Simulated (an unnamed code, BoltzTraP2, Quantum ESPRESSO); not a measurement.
## HfO2 (invented, started as CdI2): band edges in two programs

Aim: do two plane-wave programs agree on the gap, masses and deformation potentials of HfO2 (invented, started as CdI2)?

Program: Quantum ESPRESSO 7.5 and the unnamed code. Level of theory: DFT PBEsol, scalar-relativistic, plane waves, PseudoDojo norm-conserving pseudopotentials. Results are calculated unless marked as measured.

### 1. The structure

The structure is trigonal, space group P-3m1 (No. 164). The conventional cell has a = 3.207 Å, b = 3.207 Å, c = 5.057 Å, α = 90.00°, β = 90.00°, γ = 120.00°. Hf has 6 O at 2.08 Å nearest. Nearest to O lie 3 Hf at 2.08 Å. Farther neighbours and most contacts between anions are not listed.

### 2. Ground state, Quantum ESPRESSO

The self-consistent density of the unstrained cell, on which its band runs build.

Contents of scf.in:

```
 &control
    calculation='scf',
    prefix='x',
    outdir='./tmp',
    pseudo_dir='./pseudo',
    tprnfor=.true.,
    tstress=.true.,
 /
 &system
    ibrav=0,
    nat=3,
    ntyp=2,
    ecutwfc=84.0,
    occupations='fixed',
    nbnd=14,
 /
 &electrons
    conv_thr=1.0d-12,
    mixing_beta=0.7,
    electron_maxstep=100,
 /
ATOMIC_SPECIES
 Hf    178.4900  Hf.upf
 O      15.9990  O.upf
CELL_PARAMETERS angstrom
     3.206858573    0.000000000    0.000000000
    -1.603429287    2.777220991    0.000000000
     0.000000000    0.000000000    5.057437858
ATOMIC_POSITIONS crystal
 Hf     0.000000000   0.000000000   0.000000000
 O      0.333333333   0.666666667   0.189379221
 O      0.666666667   0.333333333   0.810620779
K_POINTS automatic
 9 9 4 0 0 0
```

Command:

```sh
$ OMP_NUM_THREADS=1 mpirun -n 4 pw.x -nk 4 -in scf.in > scf.out
```

The program printed:

```text
Program PWSCF v.7.5

     This program is part of the open-source Quantum ESPRESSO suite
     for quantum simulation of materials; please cite
         "P. Giannozzi et al., J. Phys.:Condens. Matter 21 395502 (2009);
         "P. Giannozzi et al., J. Phys.:Condens. Matter 29 465901 (2017);
         "P. Giannozzi et al., J. Chem. Phys. 152 154105 (2020);
     in publications or presentations arising from this work. More details at

     Message from routine setup:
     using ibrav=0 with symmetry is DISCOURAGED, use correct ibrav instead

     G-vector sticks info
     --------------------
     sticks:   dense  smooth     PW     G-vecs:    dense   smooth      PW
     Sum         847     847    253                31645    31645    5083

     Using Slab Decomposition

     bravais-lattice index     =            0
     lattice parameter (alat)  =       6.0601  a.u.
     unit-cell volume          =     303.9607 (a.u.)^3
     number of atoms/cell      =            3
     number of atomic types    =            2
     number of electrons       =        24.00
     number of Kohn-Sham states=           14
     kinetic-energy cutoff     =      84.0000  Ry
     charge density cutoff     =     336.0000  Ry
     scf convergence threshold =      1.0E-12
     mixing beta               =       0.7000
     number of iterations used =            8  plain     mixing
     Exchange-correlation= PBESOL
                           (   1   4  10   8   0   0   0)

     celldm(1)=   6.060084  celldm(2)=   0.000000  celldm(3)=   0.000000
     celldm(4)=   0.000000  celldm(5)=   0.000000  celldm(6)=   0.000000

     crystal axes: (cart. coord. in units of alat)
               a(1) = (   1.000000   0.000000   0.000000 )
               a(2) = (  -0.500000   0.866025   0.000000 )
               a(3) = (   0.000000   0.000000   1.577069 )

     reciprocal axes: (cart. coord. in units 2 pi/alat)
               b(1) = (  1.000000  0.577350 -0.000000 )
               b(2) = (  0.000000  1.154701  0.000000 )
               b(3) = (  0.000000 -0.000000  0.634088 )

     PseudoPot. # 1 for Hf read from file:
     ./pseudo/Hf.upf
     Pseudo is Norm-conserving + core correction, Zval = 12.0
     Using radial grid of 1656 points,  8 beta functions with:
                l(1) =   0
                l(2) =   0
                l(3) =   1
                l(4) =   1
                l(5) =   2
                l(6) =   2
                l(7) =   3
                l(8) =   3

     PseudoPot. # 2 for O  read from file:
     ./pseudo/O.upf
     Pseudo is Norm-conserving + core correction, Zval =  6.0
     Using radial grid of  936 points,  5 beta functions with:
                l(1) =   0
                l(2) =   0
                l(3) =   1
                l(4) =   1
                l(5) =   2

     atomic species   valence    mass     pseudopotential
     Hf               12.00   178.49000     Hf( 1.00)
     O                 6.00    15.99900     O ( 1.00)

     12 Sym. Ops., with inversion, found

   Cartesian axes

     site n.     atom                  positions (alat units)
         1        Hf     tau(   1) = (   0.0000000   0.0000000   0.0000000  )
         2        O      tau(   2) = (  -0.0000000   0.5773503   0.2986641  )
         3        O      tau(   3) = (   0.5000000   0.2886751   1.2784051  )

     number of k points=    43
                       cart. coord. in units 2pi/alat
        k(    1) = (   0.0000000   0.0000000   0.0000000), wk =   0.0061728
        k(    2) = (   0.0000000   0.0000000   0.1585219), wk =   0.0123457
        k(    3) = (   0.0000000   0.0000000  -0.3170438), wk =   0.0061728
        k(    4) = (   0.0000000   0.1283001   0.0000000), wk =   0.0370370
        k(    5) = (   0.0000000   0.1283001   0.1585219), wk =   0.0370370
        k(    6) = (   0.0000000   0.1283001  -0.3170438), wk =   0.0370370
        k(    7) = (   0.0000000   0.2566001   0.0000000), wk =   0.0370370
        k(    8) = (   0.0000000   0.2566001   0.1585219), wk =   0.0370370
        k(    9) = (   0.0000000   0.2566001  -0.3170438), wk =   0.0370370
        k(   10) = (   0.0000000   0.3849002   0.0000000), wk =   0.0370370
        k(   11) = (   0.0000000   0.3849002   0.1585219), wk =   0.0370370
        k(   12) = (   0.0000000   0.3849002  -0.3170438), wk =   0.0370370
        k(   13) = (   0.0000000   0.5132002   0.0000000), wk =   0.0370370
        k(   14) = (   0.0000000   0.5132002   0.1585219), wk =   0.0370370
        k(   15) = (   0.0000000   0.5132002  -0.3170438), wk =   0.0370370
        k(   16) = (   0.1111111   0.1924501   0.0000000), wk =   0.0370370
[...]
k(   36) = (   0.3333333   0.5773503  -0.3170438), wk =   0.0123457
        k(   37) = (   0.0000000   0.1283001  -0.1585219), wk =   0.0370370
        k(   38) = (   0.0000000   0.2566001  -0.1585219), wk =   0.0370370
        k(   39) = (   0.0000000   0.3849002  -0.1585219), wk =   0.0370370
        k(   40) = (   0.0000000   0.5132002  -0.1585219), wk =   0.0370370
        k(   41) = (  -0.1111111   0.3207501  -0.1585219), wk =   0.0740741
        k(   42) = (  -0.1111111   0.4490502  -0.1585219), wk =   0.0740741
        k(   43) = (  -0.2222222   0.5132002  -0.1585219), wk =   0.0740741

     Dense  grid:    31645 G-vectors     FFT dimensions: (  36,  36,  60)

     Initial potential from superposition of free atoms

     starting charge      23.9983, renormalised to      24.0000
     Starting wfcs are   18 randomized atomic wfcs

     per-process dynamical memory:    34.5 Mb

     Self-consistent Calculation

     iteration #  1     ecut=    84.00 Ry     beta= 0.70
     Davidson diagonalization with overlap
     ethr =  1.00E-02,  avg # of iterations =  2.0

     total energy              =    -178.62381956 Ry
     estimated scf accuracy    <       1.00924767 Ry

     iteration #  2     ecut=    84.00 Ry     beta= 0.70
     Davidson diagonalization with overlap
     ethr =  4.21E-03,  avg # of iterations =  4.2

     total energy              =    -178.77239779 Ry
     estimated scf accuracy    <       1.75727010 Ry

     iteration #  3     ecut=    84.00 Ry     beta= 0.70
     Davidson diagonalization with overlap
     ethr =  4.21E-03,  avg # of iterations =  2.6

     total energy              =    -179.09768779 Ry
     estimated scf accuracy    <       0.01112578 Ry

     iteration #  4     ecut=    84.00 Ry     beta= 0.70
     Davidson diagonalization with overlap
     ethr =  4.64E-05,  avg # of iterations =  5.1

     total energy              =    -179.11222504 Ry
     estimated scf accuracy    <       0.01877110 Ry

[...]
Davidson diagonalization with overlap
     ethr =  1.68E-13,  avg # of iterations =  4.0

     total energy              =    -179.11572245 Ry
     estimated scf accuracy    <          8.9E-12 Ry

     iteration # 14     ecut=    84.00 Ry     beta= 0.70
     Davidson diagonalization with overlap
     ethr =  1.00E-13,  avg # of iterations =  1.6

     End of self-consistent calculation

          k = 0.0000 0.0000 0.0000 (  3981 PWs)   bands (ev):

   -54.0249 -22.9307 -22.4530 -22.4530 -11.2487  -9.1263   2.1157   2.1157
     2.2658   5.5732   5.6389   5.6389  11.1423  11.2665

          k = 0.0000 0.0000 0.1585 (  3940 PWs)   bands (ev):

   -54.0249 -22.9318 -22.4530 -22.4530 -11.2261  -9.1582   2.1206   2.1206
     2.4870   5.2007   5.6267   5.6267  11.1249  11.1249

          k = 0.0000 0.0000-0.3170 (  3940 PWs)   bands (ev):

   -54.0249 -22.9328 -22.4530 -22.4530 -11.2029  -9.1907   2.1254   2.1254
     2.7717   4.7803   5.6145   5.6145  11.1077  11.1077

          k = 0.0000 0.1283 0.0000 (  3959 PWs)   bands (ev):

   -54.0199 -22.9079 -22.5714 -22.4735 -11.0321  -9.2693   2.2150   2.2758
     2.4412   5.0738   5.4594   5.6862  11.0964  11.4413

          k = 0.0000 0.1283 0.1585 (  3952 PWs)   bands (ev):

   -54.0199 -22.9088 -22.5713 -22.4735 -11.0105  -9.2969   2.1556   2.2748
     2.6721   5.1099   5.3717   5.4610  11.1440  11.4190

          k = 0.0000 0.1283-0.3170 (  3924 PWs)   bands (ev):

   -54.0199 -22.9098 -22.5712 -22.4735 -10.9870  -9.3273   2.1525   2.2841
     2.8821   4.9608   5.2327   5.4368  11.0946  11.4124

          k = 0.0000 0.2566 0.0000 (  3937 PWs)   bands (ev):

   -54.0071 -22.8772 -22.8276 -22.5249 -10.5302  -9.5690   2.3885   2.6702
     2.8985   4.0949   5.1029   5.8443  10.9858  12.1206

          k = 0.0000 0.2566 0.1585 (  3946 PWs)   bands (ev):

   -54.0071 -22.8773 -22.8282 -22.5249 -10.5184  -9.5798   2.2382   2.6596
     3.0135   4.2671   5.1196   5.7171  11.1022  12.1002

          k = 0.0000 0.2566-0.3170 (  3920 PWs)   bands (ev):

   -54.0071 -22.8778 -22.8284 -22.5249 -10.4919  -9.6098   2.2464   2.6710
     3.0041   4.4290   5.0919   5.5692  11.0300  12.1045

          k = 0.0000 0.3849 0.0000 (  3955 PWs)   bands (ev):

   -53.9926 -23.1624 -22.7746 -22.5826 -10.3177  -9.5205   2.0579   3.0574
     3.3666   4.0702   4.8734   5.7065  10.8778  12.2245

          k = 0.0000 0.3849 0.1585 (  3950 PWs)   bands (ev):

   -53.9926 -23.1622 -22.7752 -22.5825 -10.3320  -9.5003   1.9531   3.0332
     3.2248   4.3372   4.9069   5.7957  11.0157  12.2318

          k = 0.0000 0.3849-0.3170 (  3954 PWs)   bands (ev):

   -53.9926 -23.1621 -22.7758 -22.5825 -10.3203  -9.5139   1.9287   3.0369
     3.1698   4.5553   4.8927   5.7108  10.9833  12.4319

          k = 0.0000 0.5132 0.0000 (  3948 PWs)   bands (ev):

   -53.9831 -23.3481 -22.7285 -22.6197 -10.4664  -9.1797   1.5257   3.2254
     3.9573   4.4513   4.8619   5.3194  10.7530  12.0063

          k = 0.0000 0.5132 0.1585 (  3962 PWs)   bands (ev):

   -53.9831 -23.3479 -22.7290 -22.6197 -10.4769  -9.1646   1.4664   3.1975
     3.7767   4.5809   4.8976   5.5436  10.8726  12.0634

          k = 0.0000 0.5132-0.3170 (  3964 PWs)   bands (ev):

   -53.9831 -23.3477 -22.7296 -22.6197 -10.4794  -9.1616   1.4247   3.1829
     3.7519   4.6599   4.9121   5.6026  10.9334  12.2454

          k = 0.1111 0.1925 0.0000 (  3939 PWs)   bands (ev):

   -54.0110 -22.8675 -22.7617 -22.5198 -10.6609  -9.5018   2.4222   2.5218
     2.7246   4.4293   5.0267   5.8680  11.2848  11.5341

          k = 0.1111 0.1925 0.1585 (  3943 PWs)   bands (ev):

[...]
k = 0.1111 0.1925-0.3170 (  3954 PWs)   bands (ev):

[...]
k = 0.1111 0.3208 0.0000 (  3942 PWs)   bands (ev):

[...]
k = 0.1111 0.3208 0.1585 (  3947 PWs)   bands (ev):

[...]
k = 0.1111 0.3208-0.3170 (  3960 PWs)   bands (ev):

[...]
k = 0.1111 0.4491 0.0000 (  3956 PWs)   bands (ev):

[...]
k = 0.1111 0.4491 0.1585 (  3957 PWs)   bands (ev):

[...]
k = 0.1111 0.4491-0.3170 (  3956 PWs)   bands (ev):

[...]
k = 0.1111 0.5774 0.0000 (  3948 PWs)   bands (ev):

[...]
k = 0.1111 0.5774 0.1585 (  3956 PWs)   bands (ev):

[...]
k = 0.1111 0.5774-0.3170 (  3944 PWs)   bands (ev):

[...]
k = 0.2222 0.3849 0.0000 (  3945 PWs)   bands (ev):

[...]
k = 0.2222 0.3849 0.1585 (  3949 PWs)   bands (ev):

[...]
k = 0.2222 0.3849-0.3170 (  3976 PWs)   bands (ev):

[...]
k = 0.2222 0.5132 0.0000 (  3948 PWs)   bands (ev):

[...]
k = 0.2222 0.5132 0.1585 (  3950 PWs)   bands (ev):

[...]
k = 0.2222 0.5132-0.3170 (  3968 PWs)   bands (ev):

[...]
k = 0.3333 0.5774 0.0000 (  3933 PWs)   bands (ev):

[...]
k = 0.3333 0.5774 0.1585 (  3966 PWs)   bands (ev):

[...]
k = 0.3333 0.5774-0.3170 (  3990 PWs)   bands (ev):

   -53.9764 -23.0783 -23.0783 -22.7026  -9.7577  -9.7577   2.8627   2.8627
[...]
k = 0.0000 0.1283-0.1585 (  3952 PWs)   bands (ev):

   -54.0199 -22.9088 -22.5713 -22.4735 -11.0093  -9.2990   2.1828   2.2850
[...]
k = 0.0000 0.2566-0.1585 (  3946 PWs)   bands (ev):

   -54.0071 -22.8777 -22.8278 -22.5249 -10.5044  -9.5983   2.3843   2.6817
[...]
k = 0.0000 0.3849-0.1585 (  3950 PWs)   bands (ev):

   -53.9926 -23.1623 -22.7752 -22.5825 -10.3054  -9.5346   2.0298   3.0614
     3.2759   4.3163   4.8591   5.6317  10.8489  12.3881

          k = 0.0000 0.5132-0.1585 (  3962 PWs)   bands (ev):

   -53.9831 -23.3479 -22.7290 -22.6197 -10.4689  -9.1766   1.4829   3.2102
     3.9002   4.5617   4.8769   5.3796  10.8065  12.1519

          k =-0.1111 0.3208-0.1585 (  3947 PWs)   bands (ev):

   -53.9974 -23.0303 -22.8041 -22.5980 -10.1717  -9.7565   2.4606   2.8248
     3.0346   4.2659   4.6665   5.8051  11.1812  12.0374

          k =-0.1111 0.4491-0.1585 (  3957 PWs)   bands (ev):

   -53.9854 -23.2512 -22.7459 -22.6682 -10.2710  -9.4238   1.8914   3.0681
     3.6385   4.5569   4.5866   5.5254  11.0328  12.1641

          k =-0.2222 0.5132-0.1585 (  3950 PWs)   bands (ev):

   -53.9789 -23.2240 -22.8672 -22.7114 -10.0555  -9.5087   2.2073   2.9777
     3.5659   4.4883   4.6990   5.3777  11.1176  12.1797

     highest occupied, lowest unoccupied level (ev):     5.8680   10.7530

!    total energy              =    -179.11572245 Ry
     estimated scf accuracy    <          3.1E-13 Ry

     The total energy is the sum of the following terms:
     one-electron contribution =     -90.89266536 Ry
     hartree contribution      =      55.17545096 Ry
     xc contribution           =     -44.92152847 Ry
     ewald contribution        =     -98.47697958 Ry

     convergence has been achieved in  14 iterations

     Forces acting on atoms (cartesian axes, Ry/au):

     atom    1 type  1   force =     0.00000000    0.00000000    0.00000000
     atom    2 type  2   force =     0.00000000   -0.00000000    0.00001863
     atom    3 type  2   force =     0.00000000    0.00000000   -0.00001863

     Total force =     0.000026     Total SCF correction =     0.000001

     Computing stress (Cartesian axis) and pressure

          total   stress  (Ry/bohr**3)                   (kbar)     P=        2.58
   0.00002483   0.00000000  -0.00000000            3.65        0.00       -0.00
   0.00000000   0.00002483  -0.00000000            0.00        3.65       -0.00
   0.00000000   0.00000000   0.00000290            0.00        0.00        0.43

     Writing all to output data dir ./tmp/x.save/ :
     XML data file, charge density, pseudopotentials, collected wavefunctions

   JOB DONE.
```

The job ended after 13 s (4 MPI ranks of Arm Neoverse V2, shared host; peak memory 0.08 GiB; 53 s of CPU time).

A gap read on the k-mesh alone can miss the band edges.

This step gave:

| Quantity | Value |
| --- | --- |
| free energy | -2436.9936 eV |
| energy per atom | -812.3312 eV |
| volume per atom | 15.01 Å³ |
| pressure | 0.2577 GPa |
| gap on the ground-state mesh | 4.885 eV |

At this level the gap is 4.88 eV on the k-mesh of the self-consistent run, which can miss the band edges.

[end of part 1 of 4]

[Launcher and loader lines and one remark on files are left out of these logs.]

[Logs are printed without paths, hosts, clocks, repeated set-up lines and the standing remarks that a program may print on its own settings, such as how far it seeks lower states.]

[Hosts, paths, dates, database ids (printed as entryN), source tags and the programs' standing remarks are cut or masked in the printed files.]
